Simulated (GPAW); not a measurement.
**Work function of a 8-layer slab of Rh(100) at several levels**

How far do functional and basis move the work function of a 8-layer slab of Rh(100)?

Method: GPAW, PAW setups; slab in vacuum, relaxation, in the first sound run; inputs show where later runs differ, in GPAW 26.7.0.

## Step 1: The structure

The cell holds 8 atoms: 8 Rh. Its edges and angles: a = 2.687 Å, b = 2.687 Å, c = 31.300 Å, α = 90.0°, β = 90.0°, γ = 90.0°. Vacuum lies along c.

## Step 2: Relaxation

Forces are removed first; all later runs use this geometry. The lowest 4 atoms are held at bulk positions and keep their forces.

run.py reads:

```python
import json
import numpy as np
from ase import Atoms
from ase.constraints import FixAtoms
from ase.optimize import BFGS
from gpaw import GPAW, PW

slab = Atoms(
    ['Rh', 'Rh', 'Rh', 'Rh', 'Rh', 'Rh', 'Rh', 'Rh'],
    positions=[
        [1.34350, 1.34350, 9.00000],
        [0.00000, 0.00000, 10.90000],
        [1.34350, 1.34350, 12.80000],
        [0.00000, 0.00000, 14.70000],
        [1.34350, 1.34350, 16.60000],
        [0.00000, 0.00000, 18.50000],
        [1.34350, 1.34350, 20.40000],
        [0.00000, 0.00000, 22.30000]],
    cell=[[2.68701, 0.0, 0.0], [0.0, 2.68701, 0.0], [0.0, 0.0, 31.3]],
    pbc=[True, True, False])

slab.calc = GPAW(mode=PW(400), xc='PBE', kpts={'size': (12, 12, 1), 'gamma': True},
                 occupations={'name': 'fermi-dirac', 'width': 0.1}, nbands='160%',
                 convergence={'density': 1e-05}, maxiter=200,
                 poissonsolver={'dipolelayer': 'xy'},
                 symmetry={'tolerance': 1e-3, 'extra_ids': [1, 1, 1, 1, 0, 0, 0, 0]}, txt='slab.txt')
result = {}
slab.set_constraint(FixAtoms([0, 1, 2, 3]))
path = []
opt = BFGS(slab, maxstep=0.2)
opt.attach(lambda: path.append((slab.get_potential_energy(), slab.positions.tolist(), slab.get_forces().tolist())))
result['relaxed'] = bool(opt.run(fmax=0.03, steps=40))
result['path'] = path
energy = slab.get_potential_energy()
fermi = slab.calc.get_fermi_level()
v = slab.calc.get_electrostatic_potential().mean((0, 1)) - fermi
n = slab.calc.get_pseudo_density().mean((0, 1))
L = slab.cell[2, 2]
z = np.arange(len(v)) * L / len(v)
low, high = slab.positions[:, 2].min(), slab.positions[:, 2].max()
below, above = np.interp([low - 6.8, high + 6.8], z, v)
slopes = [np.interp(x, z, np.gradient(v, z)) for x in (low - 6.8, high + 6.8)]
eps = np.array([[slab.calc.get_eigenvalues(k, s) for k in range(len(slab.calc.get_ibz_k_points()))]
                for s in range(slab.calc.get_number_of_spins())]) - fermi
top, bottom = eps[eps < 0].max(), eps[eps > 0].min()
dipole = slab.get_dipole_moment()[2]
print(f'energy {energy:.4f} eV, Fermi level {fermi:.4f} eV, dipole {dipole:.5f} e A')
print(f'potential 6.8 A off the faces, from the Fermi level: lower {below:.4f} eV, upper {above:.4f} eV')
print(f'slope of the potential there: lower {slopes[0]:.5f}, upper {slopes[1]:.5f} eV/A')
print(f'nearest levels on the mesh: {top:.4f} and {bottom:.4f} eV')
print('magnetic moment', round(slab.get_magnetic_moment(), 3))
result.update(energy=energy, fermi=fermi, dipole=dipole, below=below, above=above, slopes=slopes, edges=[top, bottom],
              z=z.tolist(), v=v.tolist(), n=n.tolist(), positions=slab.positions.tolist(),
              forces=slab.get_forces(apply_constraint=False).tolist(), moments=slab.get_magnetic_moments().tolist())
json.dump(result, open('result.json', 'w'))
```

Command:

```sh
OMP_NUM_THREADS=1 OPENBLAS_NUM_THREADS=1 python run.py
```

The program printed:

```text
Step          Energy          fmax
BFGS:    0      -56.246373        0.547282
BFGS:    1      -56.250816        0.436711
BFGS:    2      -56.258444        0.152463
BFGS:    3      -56.259098        0.146181
BFGS:    4      -56.268240        0.151182
BFGS:    5      -56.269521        0.180030
BFGS:    6      -56.271301        0.151642
BFGS:    7      -56.272427        0.074086
BFGS:    8      -56.272896        0.079932
BFGS:    9      -56.273073        0.063170
BFGS:   10      -56.273178        0.032252
BFGS:   11      -56.273232        0.016409
energy -56.0684 eV, Fermi level 3.1733 eV, dipole 0.00006 e A
potential 6.8 A off the faces, from the Fermi level: lower 5.0296 eV, upper 5.0406 eV
slope of the potential there: lower -0.00011, upper 0.00000 eV/A
nearest levels on the mesh: -0.0002 and 0.0053 eV
magnetic moment 0.0
```

Elapsed: 1.6 h, on 1 thread of Arm Neoverse V2, shared host; peak memory 0.39 GiB.

Step by step:

```
step  energy less that of the first step (eV)  largest force (eV/Å)
   1                                   0.0000                0.5473
   2                                  -0.0046                0.4367
   3                                  -0.0128                0.1525
   4                                  -0.0134                0.1462
   5                                  -0.0217                0.1512
   6                                  -0.0226                0.1800
   7                                  -0.0238                0.1516
   8                                  -0.0244                0.0741
   9                                  -0.0247                0.0799
  10                                  -0.0249                0.0632
  11                                  -0.0250                0.0323
  12                                  -0.0250                0.0164
```

The atoms that moved most (Å):

| atom | dx | dy | dz | length |
| --- | --- | --- | --- | --- |
| Rh7 | 0.000 | 0.000 | 0.122 | 0.122 |
| Rh8 | 0.000 | 0.000 | 0.089 | 0.089 |
| Rh6 | 0.000 | 0.000 | 0.078 | 0.078 |
| Rh5 | 0.000 | 0.000 | 0.040 | 0.040 |

The relaxed structure:

```xyz
8
Lattice="2.6870 0.0000 0.0000 0.0000 2.6870 0.0000 0.0000 0.0000 31.3000" Properties=species:S:1:pos:R:3
Rh    1.3435    1.3435    9.0000
Rh    0.0000    0.0000   10.9000
Rh    1.3435    1.3435   12.8000
Rh    0.0000    0.0000   14.7000
Rh    1.3435    1.3435   16.6397
Rh    0.0000    0.0000   18.5782
Rh    1.3435    1.3435   20.5223
Rh    0.0000    0.0000   22.3888
```

Numbers from this step:

| Property | Result |
| --- | --- |
| dipole along the normal | 6.35e-5 e·Å |
| levels nearest the Fermi level on the mesh | -2.38e-4, 0.005310 eV from the Fermi level |
| upper work function | 5.041 eV |
| lower work function | 5.030 eV |

The electrostatic potential energy of an electron (without an applied field's), less the Fermi level, planar mean oscillates, so the rows of the table below give means over windows of 1.92 Å about each position, cut where the curve ends. Its maxima inside the range that stand out by 2 % of the span (Å: eV): 9.9: -2.88, 11.8: -3.17, 13.7: -3.15, 15.7: -2.64, 17.6: -2.70, 19.6: -2.64, 21.5: -3.31. Its minima: 9.0: -21.5, 10.9: -22.1, 12.8: -22.2, 14.7: -22.1, 16.6: -22.0, 18.6: -21.9, 20.5: -22.1, 22.4: -21.7.

The electrostatic potential energy of an electron (without an applied field's), less the Fermi level, planar mean by z; means over each step:

```
z (Å)  electrostatic potential energy of an electron (without an applied field's), less the Fermi level, planar mean (eV)
 0.96                                                                                                                5.03
 2.88                                                                                                                5.03
 4.80                                                                                                                5.03
 6.72                                                                                                                4.69
 8.64                                                                                                               -9.70
10.56                                                                                                               -11.7
12.48                                                                                                               -11.8
14.40                                                                                                               -11.8
16.32                                                                                                               -11.6
18.24                                                                                                               -11.6
20.16                                                                                                               -11.6
22.08                                                                                                               -11.5
24.00                                                                                                                3.05
25.92                                                                                                                5.03
27.84                                                                                                                5.04
29.76                                                                                                                5.04
```

The pseudo valence density, planar mean oscillates, so the rows of the table below give means over windows of 1.92 Å about each position, cut where the curve ends. Its maxima inside the range that stand out by 2 % of the span (Å: e/Å³): 8.9: 2.22, 10.9: 2.25, 12.8: 2.27, 14.7: 2.27, 16.6: 2.26, 18.5: 2.24, 20.4: 2.19, 22.4: 2.25. Its minima: 10.0: 0.420, 11.9: 0.423, 13.8: 0.425, 15.8: 0.403, 17.7: 0.399, 19.6: 0.394, 21.5: 0.441.

Table of pseudo valence density, planar mean by z; means over each step:

| z (Å) | pseudo valence density, planar mean (e/Å³) |
| --- | --- |
| 4.80 | 8.9e-5 |
| 6.72 | 0.0132 |
| 8.64 | 0.980 |
| 10.56 | 1.09 |
| 12.48 | 1.09 |
| 14.40 | 1.09 |
| 16.32 | 1.08 |
| 18.24 | 1.08 |
| 20.16 | 1.08 |
| 22.08 | 1.09 |
| 24.00 | 0.0869 |
| 25.92 | 5.1e-4 |
| 27.84 | 3.8e-6 |

The relaxation lowered the energy of the cell by 0.0250 eV (energies extrapolated to zero smearing; the optimiser's log prints free energies). The largest force left on a free atom is 0.016 eV/Å.

## Step 3: Plane waves, PBE

The work function is the vacuum plateau of the electrostatic potential less the Fermi level; a dipole layer lets the two faces have plateaus of their own.

This step: GPAW, PAW setups; slab in vacuum (GPAW 26.7.0).

run.py, as its differences from that of step 2:

```diff
@@ -3,4 +3,2 @@
 from ase import Atoms
-from ase.constraints import FixAtoms
-from ase.optimize import BFGS
 from gpaw import GPAW, PW
@@ -14,6 +12,6 @@
         [0.00000, 0.00000, 14.70000],
-        [1.34350, 1.34350, 16.60000],
-        [0.00000, 0.00000, 18.50000],
-        [1.34350, 1.34350, 20.40000],
-        [0.00000, 0.00000, 22.30000]],
+        [1.34350, 1.34350, 16.63967],
+        [0.00000, -0.00000, 18.57824],
+        [1.34350, 1.34350, 20.52231],
+        [0.00000, -0.00000, 22.38883]],
     cell=[[2.68701, 0.0, 0.0], [0.0, 2.68701, 0.0], [0.0, 0.0, 31.3]],
@@ -25,10 +23,4 @@
                  poissonsolver={'dipolelayer': 'xy'},
-                 symmetry={'tolerance': 1e-3, 'extra_ids': [1, 1, 1, 1, 0, 0, 0, 0]}, txt='slab.txt')
+                 symmetry={'tolerance': 1e-3}, txt='slab.txt')
 result = {}
-slab.set_constraint(FixAtoms([0, 1, 2, 3]))
-path = []
-opt = BFGS(slab, maxstep=0.2)
-opt.attach(lambda: path.append((slab.get_potential_energy(), slab.positions.tolist(), slab.get_forces().tolist())))
-result['relaxed'] = bool(opt.run(fmax=0.03, steps=40))
-result['path'] = path
 energy = slab.get_potential_energy()
```

The program printed:

```text
energy -56.0684 eV, Fermi level 3.1733 eV, dipole -0.00044 e A
potential 6.8 A off the faces, from the Fermi level: lower 5.0294 eV, upper 5.0405 eV
slope of the potential there: lower -0.00007, upper -0.00004 eV/A
nearest levels on the mesh: -0.0002 and 0.0053 eV
magnetic moment 0.0
```

It took 23 min on 1 thread; peak memory 0.39 GiB.

This step gave:

```yaml
dipole_along_the_normal: -4.44e-4 e·Å
levels_nearest_the_fermi_level_on_the_mesh: -2.37e-4, 0.005288 eV from the Fermi level
lower_work_function: 5.029 eV
```

The electrostatic potential energy of an electron (without an applied field's), less the Fermi level, planar mean oscillates, so the rows of the table below give means over windows of 1.92 Å about each position, cut where the curve ends. Its maxima inside the range that stand out by 2 % of the span (Å: eV): 9.9: -2.88, 11.8: -3.17, 13.7: -3.15, 15.7: -2.64, 17.6: -2.70, 19.6: -2.64, 21.5: -3.31. Its minima: 9.0: -21.5, 10.9: -22.1, 12.8: -22.2, 14.7: -22.1, 16.6: -22.0, 18.6: -21.9, 20.5: -22.1, 22.4: -21.7.

Electrostatic potential energy of an electron (without an applied field's), less the Fermi level, planar mean against z; means over each step:

(Unchanged from step 2.)

The pseudo valence density, planar mean oscillates, so the rows of the table below give means over windows of 1.92 Å about each position, cut where the curve ends. Its maxima inside the range that stand out by 2 % of the span (Å: e/Å³): 8.9: 2.22, 10.9: 2.25, 12.8: 2.27, 14.7: 2.27, 16.6: 2.26, 18.5: 2.24, 20.4: 2.19, 22.4: 2.25. Its minima: 10.0: 0.420, 11.9: 0.423, 13.8: 0.425, 15.8: 0.403, 17.7: 0.399, 19.6: 0.394, 21.5: 0.441.

Pseudo valence density, planar mean against z; means over each step:

```csv
z (Å),"pseudo valence density, planar mean (e/Å³)"
4.80,8.9e-5
6.72,0.0132
8.64,0.980
10.56,1.09
12.48,1.09
14.40,1.09
16.32,1.08
18.24,1.08
20.16,1.08
22.08,1.09
24.00,0.0869
25.92,5.1e-4
27.84,3.9e-6
```

Force by atom:

```
atom  x (eV/Å)  y (eV/Å)  z (eV/Å)   size
 Rh1     0.000     0.000     0.191  0.191
 Rh2     0.000     0.000    -0.550  0.550
 Rh3     0.000     0.000    -0.035  0.035
 Rh4     0.000     0.000     0.381  0.381
 Rh5     0.000     0.000    -0.010  0.010
 Rh6     0.000     0.000     0.016  0.016
 Rh7     0.000     0.000    -0.003  0.003
 Rh8     0.000     0.000     0.002  0.002
```

The potential is flat to 6.9e-5 eV/Å where it is read, so the vacuum is wide enough.

## Step 4: Self-consistent run: xc = "vdW-DF2"

The same geometry under vdW-DF2, to see how far the functional moves the levels against the vacuum (the van der Waals functionals take revPBE setups).

run.py, as its differences from that of step 3:

```diff
@@ -19,3 +19,3 @@
 
-slab.calc = GPAW(mode=PW(400), xc='PBE', kpts={'size': (12, 12, 1), 'gamma': True},
+slab.calc = GPAW(mode=PW(400), xc='vdW-DF2', kpts={'size': (12, 12, 1), 'gamma': True},
                  occupations={'name': 'fermi-dirac', 'width': 0.1}, nbands='160%',
```

The program printed:

```text
energy -759.5831 eV, Fermi level 3.0791 eV, dipole -0.00030 e A
potential 6.8 A off the faces, from the Fermi level: lower 5.3939 eV, upper 5.4013 eV
slope of the potential there: lower -0.00026, upper 0.00012 eV/A
nearest levels on the mesh: -0.0007 and 0.0011 eV
magnetic moment 0.0
```

Elapsed: 30 min, on 1 thread; peak memory 0.54 GiB.

Numbers from this step:

```
dipole along the normal                    : -2.99e-4 e·Å
levels nearest the Fermi level on the mesh : -7.09e-4, 0.001062 eV from the Fermi level
upper work function                        : 5.401 eV
lower work function                        : 5.394 eV
```

The electrostatic potential energy of an electron (without an applied field's), less the Fermi level, planar mean oscillates, so the rows of the table below give means over windows of 1.92 Å about each position, cut where the curve ends. Its maxima inside the range that stand out by 2 % of the span (Å: eV): 9.9: -3.20, 11.8: -3.48, 13.7: -3.46, 15.7: -2.95, 17.6: -3.02, 19.6: -2.95, 21.5: -3.62. Its minima: 9.0: -21.6, 10.9: -22.1, 12.8: -22.2, 14.7: -22.2, 16.6: -22.0, 18.6: -21.9, 20.5: -22.2, 22.4: -21.7.

Electrostatic potential energy of an electron (without an applied field's), less the Fermi level, planar mean against z; means over each step:

| z (Å) | electrostatic potential energy of an electron (without an applied field's), less the Fermi level, planar mean (eV) |
| --- | --- |
| 0.96 | 5.39 |
| 2.88 | 5.39 |
| 4.80 | 5.39 |
| 6.72 | 4.98 |
| 8.64 | -9.71 |
| 10.56 | -11.9 |
| 12.48 | -12.0 |
| 14.40 | -12.0 |
| 16.32 | -11.7 |
| 18.24 | -11.7 |
| 20.16 | -11.8 |
| 22.08 | -11.6 |
| 24.00 | 3.24 |
| 25.92 | 5.38 |
| 27.84 | 5.40 |
| 29.76 | 5.40 |

The pseudo valence density, planar mean oscillates, so the rows of the table below give means over windows of 1.92 Å about each position, cut where the curve ends. Its maxima inside the range that stand out by 2 % of the span (Å: e/Å³): 8.9: 2.23, 10.9: 2.26, 12.8: 2.28, 14.7: 2.28, 16.6: 2.27, 18.5: 2.25, 20.4: 2.20, 22.4: 2.26. Its minima: 10.0: 0.413, 11.9: 0.416, 13.8: 0.419, 15.8: 0.396, 17.7: 0.392, 19.6: 0.387, 21.5: 0.435.

Table of pseudo valence density, planar mean by z; means over each step:

| z (Å) | pseudo valence density, planar mean (e/Å³) |
| --- | --- |
| 4.80 | 1.4e-4 |
| 6.72 | 0.0139 |
| 8.64 | 0.980 |
| 10.56 | 1.09 |
| 12.48 | 1.09 |
| 14.40 | 1.09 |
| 16.32 | 1.08 |
| 18.24 | 1.08 |
| 20.16 | 1.08 |
| 22.08 | 1.08 |
| 24.00 | 0.0870 |
| 25.92 | 6.7e-4 |
| 27.84 | 8.5e-6 |

Force by atom:

```
atom  x (eV/Å)  y (eV/Å)  z (eV/Å)  size
 Rh1      0.00      0.00     -1.10  1.10
 Rh2      0.00      0.00     -0.51  0.51
 Rh3      0.00      0.00     -0.04  0.04
 Rh4      0.00      0.00      0.42  0.42
 Rh5      0.00      0.00     -0.01  0.01
 Rh6      0.00      0.00      0.04  0.04
 Rh7      0.00      0.00     -0.10  0.10
 Rh8      0.00      0.00      1.35  1.35
```

The upper face's work function is 5.401 eV, against 5.041 eV in the first plane-wave PBE run at this geometry.

## Step 5: Self-consistent run: xc = "LDA"

The same geometry under LDA, to see how far the functional moves the levels against the vacuum.

run.py, as its differences from that of step 4:

```diff
@@ -19,3 +19,3 @@
 
-slab.calc = GPAW(mode=PW(400), xc='vdW-DF2', kpts={'size': (12, 12, 1), 'gamma': True},
+slab.calc = GPAW(mode=PW(400), xc='LDA', kpts={'size': (12, 12, 1), 'gamma': True},
                  occupations={'name': 'fermi-dirac', 'width': 0.1}, nbands='160%',
```

The program printed:

```text
energy -66.8740 eV, Fermi level 2.8346 eV, dipole -0.00037 e A
potential 6.8 A off the faces, from the Fermi level: lower 5.4091 eV, upper 5.4185 eV
slope of the potential there: lower -0.00005, upper -0.00013 eV/A
nearest levels on the mesh: -0.0008 and 0.0072 eV
magnetic moment 0.0
```

The job ended after 21 min (1 thread; peak memory 0.39 GiB).

This step gave:

* dipole along the normal: -3.69e-4 e·Å
* levels nearest the Fermi level on the mesh: -8.20e-4, 0.007250 eV from the Fermi level
* upper work function: 5.418 eV
* lower work function: 5.409 eV

The electrostatic potential energy of an electron (without an applied field's), less the Fermi level, planar mean oscillates, so the rows of the table below give means over windows of 1.92 Å about each position, cut where the curve ends. Its maxima inside the range that stand out by 2 % of the span (Å: eV): 9.9: -2.51, 11.8: -2.81, 13.7: -2.78, 15.7: -2.27, 17.6: -2.33, 19.6: -2.27, 21.5: -2.94. Its minima: 9.0: -21.3, 10.9: -21.8, 12.8: -21.9, 14.7: -21.9, 16.6: -21.8, 18.6: -21.7, 20.5: -21.9, 22.4: -21.5.

The electrostatic potential energy of an electron (without an applied field's), less the Fermi level, planar mean by z; means over each step:

| z (Å) | electrostatic potential energy of an electron (without an applied field's), less the Fermi level, planar mean (eV) |
| --- | --- |
| 0.96 | 5.41 |
| 2.88 | 5.41 |
| 4.80 | 5.41 |
| 6.72 | 5.08 |
| 8.64 | -9.40 |
| 10.56 | -11.4 |
| 12.48 | -11.5 |
| 14.40 | -11.5 |
| 16.32 | -11.3 |
| 18.24 | -11.3 |
| 20.16 | -11.3 |
| 22.08 | -11.2 |
| 24.00 | 3.43 |
| 25.92 | 5.41 |
| 27.84 | 5.42 |
| 29.76 | 5.42 |

The upper face's work function is 5.418 eV, against 5.041 eV in the first plane-wave PBE run at this geometry.

## Step 6: OptPBE vdW: xc = "optPBE-vdW"

The same geometry under optPBE-vdW, to see how far the functional moves the levels against the vacuum (the van der Waals functionals take revPBE setups).

run.py, as its differences from that of step 5:

```diff
@@ -19,3 +19,3 @@
 
-slab.calc = GPAW(mode=PW(400), xc='LDA', kpts={'size': (12, 12, 1), 'gamma': True},
+slab.calc = GPAW(mode=PW(400), xc='optPBE-vdW', kpts={'size': (12, 12, 1), 'gamma': True},
                  occupations={'name': 'fermi-dirac', 'width': 0.1}, nbands='160%',
```

The program printed:

```text
energy -169.7147 eV, Fermi level 3.0736 eV, dipole -0.00044 e A
potential 6.8 A off the faces, from the Fermi level: lower 5.2022 eV, upper 5.2131 eV
slope of the potential there: lower -0.00005, upper -0.00006 eV/A
nearest levels on the mesh: -0.0014 and 0.0044 eV
magnetic moment 0.0
```

The job ended after 24 min (1 thread; peak memory 0.54 GiB).

This step gave:

| Item | Value |
| --- | --- |
| dipole along the normal | -4.37e-4 e·Å |
| levels nearest the Fermi level on the mesh | -0.001418, 0.004381 eV from the Fermi level |
| upper work function | 5.213 eV |
| lower work function | 5.202 eV |

The electrostatic potential energy of an electron (without an applied field's), less the Fermi level, planar mean oscillates, so the rows of the table below give means over windows of 1.92 Å about each position, cut where the curve ends. Its maxima inside the range that stand out by 2 % of the span (Å: eV): 9.9: -2.94, 11.8: -3.22, 13.7: -3.20, 15.7: -2.69, 17.6: -2.75, 19.6: -2.69, 21.5: -3.36. Its minima: 9.0: -21.4, 10.9: -21.9, 12.8: -22.0, 14.7: -22.0, 16.6: -21.9, 18.6: -21.8, 20.5: -22.0, 22.4: -21.6.

Electrostatic potential energy of an electron (without an applied field's), less the Fermi level, planar mean against z; means over each step:

```csv
z (Å),"electrostatic potential energy of an electron (without an applied field's), less the Fermi level, planar mean (eV)"
0.96,5.20
2.88,5.20
4.80,5.20
6.72,4.82
8.64,-9.63
10.56,-11.7
12.48,-11.8
14.40,-11.7
16.32,-11.5
18.24,-11.5
20.16,-11.5
22.08,-11.5
24.00,3.14
25.92,5.19
27.84,5.21
29.76,5.21
```

The upper face's work function is 5.213 eV, against 5.041 eV in the first plane-wave PBE run at this geometry.

(Continued in part 2 of 2.)

[Logs are printed without paths, hosts, clocks, repeated set-up lines and the standing remarks that a program may print on its own settings, such as how far it seeks lower states.]

[Hosts, paths, dates, database ids (printed as entryN), source tags and the programs' standing remarks are cut or masked in the printed files.]
